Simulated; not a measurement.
# Current across vacuum gaps: V(110) / 4.0 Å vacuum / V(110) and others

Aim: how fast does the conductance fall with the vacuum gap, starting from V(110) / 4.0 Å vacuum / V(110)?

Method: plane-wave DFT, PBE, PAW files; density and current solved under bias between two reservoirs (Landauer), atoms on ideal sites; PAW set soft_1.

## (1) Starting point

The cell holds 24 atoms: 24 V. Its edges and angles: a = 2.621 Å, b = 2.621 Å, c = 65.074 Å, α = 90.0°, β = 90.0°, γ = 109.5°. It derives from V. Regions: left lead, 12 atoms (12 V); right lead, 12 atoms (12 V). Vacuum lies along c.

## (2) The sweep at 4.0 Å

The density is solved on a 8×8 mesh with one point along the slab's normal, since vacuum closes the cell; the transmission takes a finer 18×18 mesh, because tunnelling weighs small parts of the zone. The current is taken at 300 K, and the energy step of 0.036 eV resolves that Fermi function; the density is filled with the wider smearing of 0.1 eV, which the coarser mesh needs. The outer part of each lead acts as a reservoir.

Input file input.yaml:

```yaml
crystal:
  lattice:
    - [1.513, -2.1397051199, 0.0]
    - [1.513, 2.1397051199, 0.0]
    - [0.0, 0.0, 65.0735126372]
  atoms:
    - { symbol: V, position: [0.0, 0.0, 0.1075706492] }
    - { symbol: V, position: [0.5, 0.5, 0.1404520019] }
    - { symbol: V, position: [0.0, 0.0, 0.1733333546] }
    - { symbol: V, position: [0.5, 0.5, 0.2062147073] }
    - { symbol: V, position: [0.0, 0.0, 0.23909606] }
    - { symbol: V, position: [0.5, 0.5, 0.2719774127] }
    - { symbol: V, position: [0.0, 0.0, 0.3048587653] }
    - { symbol: V, position: [0.5, 0.5, 0.337740118] }
    - { symbol: V, position: [0.0, 0.0, 0.3706214707] }
    - { symbol: V, position: [0.5, 0.5, 0.4035028234] }
    - { symbol: V, position: [0.0, 0.0, 0.4363841761] }
    - { symbol: V, position: [0.5, 0.5, 0.4692655288] }
    - { symbol: V, position: [0.5, 0.5, 0.5307344712] }
    - { symbol: V, position: [0.0, 0.0, 0.5636158239] }
    - { symbol: V, position: [0.5, 0.5, 0.5964971766] }
    - { symbol: V, position: [0.0, 0.0, 0.6293785293] }
    - { symbol: V, position: [0.5, 0.5, 0.662259882] }
    - { symbol: V, position: [0.0, 0.0, 0.6951412347] }
    - { symbol: V, position: [0.5, 0.5, 0.7280225873] }
    - { symbol: V, position: [0.0, 0.0, 0.76090394] }
    - { symbol: V, position: [0.5, 0.5, 0.7937852927] }
    - { symbol: V, position: [0.0, 0.0, 0.8266666454] }
    - { symbol: V, position: [0.5, 0.5, 0.8595479981] }
    - { symbol: V, position: [0.0, 0.0, 0.8924293508] }
kpoints:
  mp_grid: { grid: [8, 8, 1] }
hamiltonian:
  xc: pbe
  pseudopotentials: { kind: paw, paw: { folder: soft_1 } }
scf:
  occupations: { method: fermi_dirac, width: 0.1 }
  max_iter: 80
output:
  current_voltage:
    leads: [[5, 7], [17, 19]]
    bias: [0.4, 0.8]
    kmesh: [18, 18]
    de: 0.036
    electrode_ends: [11, 12]
  write_potential: true
  write_density: true
  volumetric_format: npy
  elf: true
```

Run with:

```
dft run input.yaml --threads 8 --pin off --max-ram 15360MiB --backend cpu --events-out ev --progress --plain --runs-dir out
```

Numbers of over 12 decimals in the logs are rounded to 6 here.

Output:

```text
Engine: dft, aarch64-unknown-linux-gnu
Pseudopotentials: kind: paw
Pseudopotential: V, paw, valence charge 13, recommended cutoff 420 eV (normal), soft_1/V.paw
Functional definition: PBE
  parameter kappa = 0.804
  parameter beta = 0.066725
  exchange = pbe_x(kappa = kappa, mu = beta*pi^2/3)
  correlation = pbe_c(beta = beta)
Crystal: 24 atoms, lattice volume = 421.335 Å³
Basis set: ecut = 420 eV, 8247 PW (Γ)
Bands: 188, of which v1, the nominal top of the filled ones, is band 156 counted from 1 (155 counted from 0)
Symmetry: 8 space group operations
Space group: Cmmm (ITA 65), of the structure as read, at distance tolerance 7.5e-5 Å
k-points: 21 of 64
Non-local potential: V, projectors of the file, l = 0: 3, l = 1: 2, l = 2: 3, l = 3: 1
PAW form: soft (Blöchl's): semilocal exchange-correlation on the pseudo side does not see the compensation charge
PAW one-centre angular grid: V, 590 points (default); XC on 64 Gauss nodes
Initial density: superposition of atomic densities (neutral atoms: chi_scale 0, normalization atom)
Initial wavefunctions: pseudopotential atomic-orbital guess
Functional: x = pbe(κ = 0.804, μ = 0.219515), c = pbe(β = 0.066725)
SCF iter   1: F=—  HF=-69910.476033 eV  |F-HF|=—  |Δ(HF+E_count)|=         —  Δρ=1.05e-1  dr2=1.14e3  ethr=3.10e-3  ⟨swp⟩=8.6  Hψ=16644  notcnv=0
preconditioner: auto → LDOS  [metal: Δε(μ)=0.021 eV  Ē_g=3.404 eV  σ=0.100 eV  W_gap=0.05  n_scr=96 (ndim 8)  ℏωp=19.8 eV  f_vac=0.162  D(μ)=26.41/eV (n_scr^D=318)  β→1.0]
SCF iter   2: F=—  HF=-69933.216869 eV  |F-HF|=—  |Δ(HF+E_count)|=    2.27e1  Δρ=1.38e-1  dr2=4.82e3  ethr=3.10e-3  ⟨swp⟩=15.6  Hψ=40724  notcnv=1  defer=13  recentre
SCF iter   3: F=—  HF=-69896.746021 eV  |F-HF|=—  |Δ(HF+E_count)|=    3.65e1  Δρ=4.88e-2  dr2=2.54e2  ethr=3.10e-3  ⟨swp⟩=15.2  Hψ=24578  notcnv=0  defer=27
SCF iter   4: F=—  HF=-69895.871108 eV  |F-HF|=—  |Δ(HF+E_count)|=   8.75e-1  Δρ=1.44e-2  dr2=2.97e0  ethr=3.10e-3  ⟨swp⟩=10.2  Hψ=12224  notcnv=0  defer=46
SCF iter   5: F=—  HF=-69895.157061 eV  |F-HF|=—  |Δ(HF+E_count)|=   7.14e-1  Δρ=5.98e-3  dr2=1.90e0  ethr=9.51e-4  ⟨swp⟩=5.4  Hψ=7032  notcnv=0  defer=44
SCF iter   6: F=—  HF=-69894.955369 eV  |F-HF|=—  |Δ(HF+E_count)|=   2.02e-1  Δρ=1.26e-2  dr2=1.06e1  ethr=6.10e-4  ⟨swp⟩=4.9  Hψ=6414  notcnv=0  defer=14  recentre
SCF iter   7: F=—  HF=-69894.874233 eV  |F-HF|=—  |Δ(HF+E_count)|=   8.11e-2  Δρ=6.92e-3  dr2=4.18e0  ethr=6.10e-4  ⟨swp⟩=4.0  Hψ=5864  notcnv=0  defer=4
SCF iter   8: F=—  HF=-69894.980958 eV  |F-HF|=—  |Δ(HF+E_count)|=   1.07e-1  Δρ=5.47e-3  dr2=1.14e1  ethr=6.10e-4  ⟨swp⟩=3.0  Hψ=5849  notcnv=0  defer=1  recentre
SCF iter   9: F=—  HF=-69895.153397 eV  |F-HF|=—  |Δ(HF+E_count)|=   1.72e-1  Δρ=6.37e-3  dr2=2.73e0  ethr=6.10e-4  ⟨swp⟩=3.5  Hψ=6300  notcnv=0
SCF iter  10: F=—  HF=-69894.874140 eV  |F-HF|=—  |Δ(HF+E_count)|=   2.79e-1  Δρ=6.00e-3  dr2=7.25e0  ethr=6.10e-4  ⟨swp⟩=2.4  Hψ=5521  notcnv=0  recentre
SCF iter  11: F=—  HF=-69894.899756 eV  |F-HF|=—  |Δ(HF+E_count)|=   2.56e-2  Δρ=3.97e-3  dr2=3.37e-1  ethr=6.10e-4  ⟨swp⟩=2.3  Hψ=4816  notcnv=0
SCF iter  12: F=—  HF=-69894.852446 eV  |F-HF|=—  |Δ(HF+E_count)|=   4.73e-2  Δρ=1.56e-3  dr2=3.72e-1  ethr=1.08e-4  ⟨swp⟩=2.7  Hψ=5848  notcnv=0  defer=3
SCF iter  13: F=—  HF=-69894.851504 eV  |F-HF|=—  |Δ(HF+E_count)|=   9.42e-4  Δρ=5.07e-4  dr2=7.11e-3  ethr=1.08e-4  ⟨swp⟩=1.6  Hψ=4166  notcnv=0
SCF iter  14: F=—  HF=-69894.851093 eV  |F-HF|=—  |Δ(HF+E_count)|=   4.11e-4  Δρ=1.99e-4  dr2=5.50e-4  ethr=2.28e-6  ⟨swp⟩=2.4  Hψ=5728  notcnv=0
SCF iter  15: F=—  HF=-69894.851260 eV  |F-HF|=—  |Δ(HF+E_count)|=   1.67e-4  Δρ=8.92e-5  dr2=3.53e-4  ethr=1.76e-7  ⟨swp⟩=2.3  Hψ=5773  notcnv=0
SCF iter  16: F=—  HF=-69894.851312 eV  |F-HF|=—  |Δ(HF+E_count)|=   5.20e-5  Δρ=3.11e-5  dr2=1.94e-5  ethr=1.13e-7  ⟨swp⟩=1.8  Hψ=4512  notcnv=0
SCF iter  17: F=—  HF=-69894.851553 eV  |F-HF|=—  |Δ(HF+E_count)|=   2.42e-4  Δρ=9.47e-6  dr2=1.85e-6  ethr=6.23e-9  ⟨swp⟩=2.4  Hψ=5787  notcnv=0
SCF iter  18: F=—  HF=-69894.851554 eV  |F-HF|=—  |Δ(HF+E_count)|=   6.61e-7  Δρ=4.60e-6  dr2=5.76e-7  ethr=5.95e-10  ⟨swp⟩=2.4  Hψ=5635  notcnv=0
SCF iter  19: F=-69894.851554 eV  HF=-69894.851554 eV  |F-HF|=2.11e-8  |Δ(HF+E_count)|=   7.60e-9  Δρ=1.40e-6  dr2=3.67e-8  ethr=3.21e-11  ⟨swp⟩=23.3  Hψ=20727  notcnv=0
SCF 1 converged in 19 iterations: F = -69894.851554 eV  dr2 = 3.67e-8
  greatest PAW one-centre occupation: 1.000 electrons in one spin orbital (limit 2), on the V atom at site 22 (counted from 0), in its partial waves of l = 0
bias +0 V, iteration  1: dr2 1.63e-1 eV, mean Fermi level 11.7988 eV
bias +0 V, iteration  2: dr2 8.95e-4 eV, mean Fermi level 11.8001 eV
bias +0 V, iteration  3: dr2 6.20e-4 eV, mean Fermi level 11.7984 eV
bias +0 V, iteration  4: dr2 2.91e-5 eV, mean Fermi level 11.7994 eV
bias +0 V, iteration  5: dr2 1.14e-5 eV, mean Fermi level 11.7995 eV
bias +0 V, iteration  6: dr2 2.65e-6 eV, mean Fermi level 11.7996 eV
bias +0 V, iteration  7: dr2 6.13e-8 eV, mean Fermi level 11.7997 eV
bias +0.4 V, iteration  1: dr2 1.28e3 eV, mean Fermi level 11.8203 eV
bias +0.4 V, iteration  2: dr2 2.30e2 eV, mean Fermi level 11.8022 eV
bias +0.4 V, iteration  3: dr2 6.92e0 eV, mean Fermi level 11.7964 eV
bias +0.4 V, iteration  4: dr2 7.06e-2 eV, mean Fermi level 11.7954 eV
bias +0.4 V, iteration  5: dr2 7.52e-3 eV, mean Fermi level 11.7957 eV
bias +0.4 V, iteration  6: dr2 1.41e-3 eV, mean Fermi level 11.7955 eV
bias +0.4 V, iteration  7: dr2 9.29e-4 eV, mean Fermi level 11.7956 eV
bias +0.4 V, iteration  8: dr2 4.71e-5 eV, mean Fermi level 11.7955 eV
bias +0.4 V, iteration  9: dr2 8.93e-7 eV, mean Fermi level 11.7955 eV
bias +0.4 V, iteration 10: dr2 6.42e-7 eV, mean Fermi level 11.7955 eV
bias +0.4 V, iteration 11: dr2 1.73e-7 eV, mean Fermi level 11.7955 eV
bias +0.4 V, iteration 12: dr2 5.04e-9 eV, mean Fermi level 11.7955 eV
bias +0.8 V, iteration  1: dr2 6.79e0 eV, mean Fermi level 11.7903 eV
bias +0.8 V, iteration  2: dr2 6.63e-1 eV, mean Fermi level 11.7881 eV
bias +0.8 V, iteration  3: dr2 5.57e-2 eV, mean Fermi level 11.7882 eV
bias +0.8 V, iteration  4: dr2 1.31e-2 eV, mean Fermi level 11.7880 eV
bias +0.8 V, iteration  5: dr2 3.95e-4 eV, mean Fermi level 11.7880 eV
bias +0.8 V, iteration  6: dr2 6.14e-4 eV, mean Fermi level 11.7880 eV
bias +0.8 V, iteration  7: dr2 8.21e-5 eV, mean Fermi level 11.7880 eV
bias +0.8 V, iteration  8: dr2 1.43e-5 eV, mean Fermi level 11.7880 eV
bias +0.8 V, iteration  9: dr2 8.28e-7 eV, mean Fermi level 11.7880 eV
bias +0.8 V, iteration 10: dr2 3.62e-8 eV, mean Fermi level 11.7880 eV
transmission: 300 of 2912 steps passed
transmission: 588 of 2912 steps passed
[...]
transmission: 2912 of 2912 steps passed
WARN: The output density's exchange-correlation potential varies sharply where the density is thin. Do not read a vacuum level from v_tot or v_xc, or from such a field of the output density. On a cell that repeats whose density bears no net charge and no dipole along the vacuum's axis use v_es (v_loc + v_h of the components); under efield.dipole_correction with no amplitude use v_es + v_field, which holds any externa [...]
SCF converged after 19 iterations
Free energy (F): -69894.851554 eV
Harris-Foulkes:  -69894.851554 eV  (|F-HF|=2.11e-8)
Internal energy: -69893.466423 eV  (E = F + TS)
E sigma→0 (E₀):  -69894.158989 eV
Entropy (-TS):   -1.385131 eV (-57.714 meV/atom)
Fermi energy:    11.795827 eV
--- Per-component energies (eV) ---
  E_band       = -4959.414521
  E_kinetic    = 7071.926558
  E_local      = -452230.916537  (includes V_loc(G=0)·N_el)
  E_nonlocal   = 1954.998458
  E_hartree    = 223403.047403
  E_xc         = -2751.656512
  E_vxc        = -3480.170963  (∫ρ·V_xc dr)
  E_paw        = -27004.193744  (= ΣΔE_a)
  E_vpaw       = -5081.475401  (= ΣTr[D̂ρ^β])
  E_aug_tail   = 0.024374  (compensation charges beyond the density's cutoff)
  E_ewald      = 179663.303576
  E_smearing   = -1.385131  (= −TS)
  E_closure    = -0.000000  (closes the sum)
  Σ components = -69894.851554   (vs F -69894.851554, Δ=0.00e0)
--- Band table (eV; the first three rows and the last of 21) ---
  k-point 0: bands = [... 152 lower, 12.0716, 12.0765, 12.0767, 12.0876, 12.0879, 12.1506, 12.1507, 12.1584, ... 28 higher]
  k-point 1: bands = [... 152 lower, 11.8327, 11.8416, 11.8615, 11.9266, 11.9274, 11.9758, 11.9758, 12.0172, ... 28 higher]
  k-point 2: bands = [... 152 lower, 11.4285, 11.4708, 11.4716, 11.5291, 11.5325, 11.5856, 11.5865, 11.6342, ... 28 higher]
  k-point 20: bands = [... 152 lower, 12.7129, 12.7610, 12.7853, 12.7963, 13.1010, 13.2398, 13.2438, 13.2654, ... 28 higher]
--- Current–voltage curve ---
  leads      : [5, 7] from 7.00 to 30.54 and [17, 19] from 34.54 to 58.07 Å, reservoirs outside 21.98 and 43.10
  electrodes : end at 30.54 and 34.54 Å
  density    : 398 bands, filled at a thermal energy of 1.000e-1 eV; current at 300 K
  bias (V)   current (A)   every other point   every other energy   edges, levels   drop (V)   electrons moved   misfit (meV)   iterations
        +0      0.0000e0            0.0000e0             0.0000e0        0.0000e0     +0.000            0.00e0           29.9   7
      +0.4     8.0790e-6           7.5208e-6            8.0723e-6       6.7656e-8     +0.332           9.58e-4           37.2   12
      +0.8     8.5665e-6           9.0883e-6            8.5748e-6       8.5819e-8     +0.722           2.83e-3           51.6   10
  At 0 V the conductance is 3.0881e-5 S, 4.7695e14 S/m².
```

The job ended after 11 min (8 threads of Arm Neoverse V2, shared host; peak memory 11 GiB).

Reading the cycles: dr2 is the Hartree energy of the density residual (eV), the measure of convergence; HF is the Harris–Foulkes estimate of the energy, which meets the free energy F at convergence.

This run has no spin polarisation, although V can carry a moment.

Numbers from this step:

```yaml
free_energy: -69894.8516 eV
energy_at_zero_smearing: -69894.1590 eV
fermi_energy: 11.80 eV
conductance_at_0_v: 4.77e14 S/m²
conductance_at_0_v_per_cell: 0.3986 G₀
current_at_0p4_v: 8.08e-6 A
voltage_drop_at_0p4_v: 0.3316 V
current_at_0p8_v: 8.57e-6 A
voltage_drop_at_0p8_v: 0.7216 V
cell_area: 6.475 Å²
i_v_at_the_lowest_positive_bias_per_cell: 0.2607 G₀
```

Cell area 6.475 Å². Table of current through one cell, I by bias:

| bias (V) | current through one cell, I (μA) |
| --- | --- |
| 0.000 | 0 |
| 0.400 | 8.08 |
| 0.800 | 8.57 |

Curves for up to five of the biases; the window between the two Fermi levels is ±V/2. The transmission per spin, zone mean by energy, zero at the mean Fermi level; read off at these points:

| energy (eV) | 0 V | 0.4 V | 0.8 V |
| --- | --- | --- | --- |
| -0.684 | - | - | 0.235 |
| -0.648 | - | - | 0.223 |
| -0.576 | - | - | 0.194 |
| -0.540 | - | - | 0.170 |
| -0.504 | - | - | 0.194 |
| -0.432 | - | 0.241 | 0.192 |
| -0.396 | - | 0.268 | 0.162 |
| -0.360 | - | 0.283 | 0.188 |
| -0.324 | - | 0.279 | 0.178 |
| -0.252 | 0.409 | 0.280 | 0.177 |
| -0.216 | 0.429 | 0.286 | 0.166 |
| -0.180 | 0.438 | 0.273 | 0.171 |
| -0.108 | 0.431 | 0.316 | 0.167 |
| -0.072 | 0.421 | 0.319 | 0.161 |
| -0.036 | 0.428 | 0.308 | 0.124 |
| 0.000 | 0.399 | 0.286 | 0.115 |
| 0.036 | 0.381 | 0.262 | 0.115 |
| 0.072 | 0.367 | 0.235 | 0.138 |
| 0.108 | 0.341 | 0.224 | 0.148 |
| 0.180 | 0.272 | 0.165 | 0.113 |
| 0.216 | 0.230 | 0.150 | 0.0934 |
| 0.252 | 0.217 | 0.138 | 0.0933 |
| 0.324 | - | 0.144 | 0.0905 |
| 0.360 | - | 0.117 | 0.0833 |
| 0.396 | - | 0.112 | 0.0757 |
| 0.432 | - | 0.112 | 0.0743 |
| 0.504 | - | - | 0.0818 |
| 0.540 | - | - | 0.0901 |
| 0.576 | - | - | 0.0951 |
| 0.648 | - | - | 0.112 |
| 0.684 | - | - | 0.0974 |

Table of open channels of the leads at 0 V, zone mean by energy, zero at the Fermi level:

| energy (eV) | channels left | channels right |
| --- | --- | --- |
| -0.288 | 1.84 | 1.84 |
| -0.252 | 1.98 | 1.98 |
| -0.216 | 2.00 | 2.00 |
| -0.180 | 1.95 | 1.95 |
| -0.144 | 1.91 | 1.91 |
| -0.108 | 1.92 | 1.92 |
| -0.072 | 1.78 | 1.78 |
| -0.036 | 1.73 | 1.73 |
| 0.000 | 1.70 | 1.70 |
| 0.036 | 1.65 | 1.65 |
| 0.072 | 1.60 | 1.60 |
| 0.108 | 1.55 | 1.55 |
| 0.144 | 1.43 | 1.43 |
| 0.180 | 1.34 | 1.34 |
| 0.216 | 1.29 | 1.29 |
| 0.252 | 1.14 | 1.14 |
| 0.288 | 1.09 | 1.09 |

The Hartree potential energy less that at 0 V, planar mean by z:

| z (Å) | 0.4 V (eV) | 0.8 V (eV) |
| --- | --- | --- |
| 0.0 | -0.00567 | -0.0134 |
| 2.5 | 0.0964 | 0.191 |
| 5.0 | 0.188 | 0.374 |
| 7.5 | 0.196 | 0.389 |
| 10.0 | 0.195 | 0.388 |
| 12.5 | 0.193 | 0.387 |
| 15.0 | 0.188 | 0.381 |
| 17.5 | 0.176 | 0.369 |
| 20.0 | 0.173 | 0.362 |
| 22.5 | 0.158 | 0.342 |
| 25.0 | 0.163 | 0.347 |
| 27.5 | 0.157 | 0.334 |
| 30.0 | 0.134 | 0.301 |
| 32.5 | 0.0218 | 0.114 |
| 35.0 | -0.0696 | -0.138 |
| 37.5 | -0.170 | -0.369 |
| 40.0 | -0.169 | -0.373 |
| 42.5 | -0.164 | -0.366 |
| 45.0 | -0.180 | -0.391 |
| 47.5 | -0.187 | -0.394 |
| 50.0 | -0.197 | -0.406 |
| 52.5 | -0.202 | -0.409 |
| 55.0 | -0.203 | -0.411 |
| 57.5 | -0.204 | -0.412 |
| 60.0 | -0.199 | -0.403 |
| 62.5 | -0.110 | -0.223 |

ELF in the ca plane at fractional y = 0.000, with atoms of V within 0.2 Å of it. It is the smooth field of the valence electrons, not physical close to the nuclei.

Ten even steps from '0' (0.00) to '9' (0.71), each cell a mean:
```
65552599952655652699833655653799820010000000
54453268623644552378524544552478511111000000
43455333235543465233236533464333223321000000
43467533357533467533467533466433345431100000
43466422246533466322246533465332234431000000
43454246424543453256325543563356311221000000
54553489843654552599733654652699720110000000
65652699952665652799943666753899930010000000
```
Columns run along c (16.0 Å, from fractional 0.72 to 0.97 of the cell), rows up along a (2.6 Å). Atoms in or near the plane, at fractional coordinates: V at (0.76, 0.00), V at (0.83, 0.00), V at (0.89, 0.00).

Electrostatic potential energy in the ca plane at fractional y = 0.000, with atoms of V within 0.2 Å of it. With pseudopotentials it is smooth inside the atoms' cores, unlike the true potential.

Ten even steps from '0' (-28 eV) to '9' (17 eV), each cell a mean:
```
99997200038999987100048999986000058999999999
88898510158988898410268988997300378999999999
88899865689988898755689888898755789999999999
88899988899988899888899888899888899999999999
88899877789988899877889888899877889999999999
88898632378988898622478988898522479999999999
99998300048999997200058999986100168999999999
99997100027999986000038999985000048999999999
```
Columns run along c (16.0 Å, from fractional 0.72 to 0.97 of the cell; values clipped at the 3rd and 97th percentile), rows up along a (2.6 Å). Atoms in or near the plane, at fractional coordinates: V at (0.76, 0.00), V at (0.83, 0.00), V at (0.89, 0.00).

Valence density in the ca plane at fractional y = 0.000, with atoms of V within 0.2 Å of it. It is the smooth field of the valence electrons, not physical close to the nuclei.

Ten steps, logarithmic in the rise over the least value, from '0' (0 e/Å³) to '9' (15 e/Å³), each cell a mean:
```
22222589852222222689742222223699731000000000
22222367632222222467532222222467520000000000
22222233322222222233322222222233210000000000
22222222222222222222222222222222110000000000
22222222222222222222222222222222210000000000
22222255422222222355422222222355310000000000
22222478742222222588732222223688620000000000
22222599852221223699842222223799731000000000
```
Columns run along c (16.0 Å, from fractional 0.72 to 0.97 of the cell), rows up along a (2.6 Å). Atoms in or near the plane, at fractional coordinates: V at (0.76, 0.00), V at (0.83, 0.00), V at (0.89, 0.00).

I/V at 0.4 V is 0.2607 G0 per cell. The conductance at 0 V is 1.5 times that: the 0 V transmission averaged over ±0.2 eV is 0.38; the step from there to 0.26 is the change of the transmission under bias.

By hand: at 0.8 V the transmission averages 0.137 per spin between −V/2 and V/2, so I ≈ G0 T V = 7.748×10⁻⁵ S × 0.137 × 0.8 V = 8.5e-6 A, against 8.6e-6 A from the program's sum.

[end of part 1 of 2]

[Logs are printed without paths, hosts, clocks, repeated set-up lines and the standing remarks that a program may print on its own settings, such as how far it seeks lower states.]

[Hosts, paths, dates, database ids (printed as entryN), source tags and the programs' standing remarks are cut or masked in the printed files.]
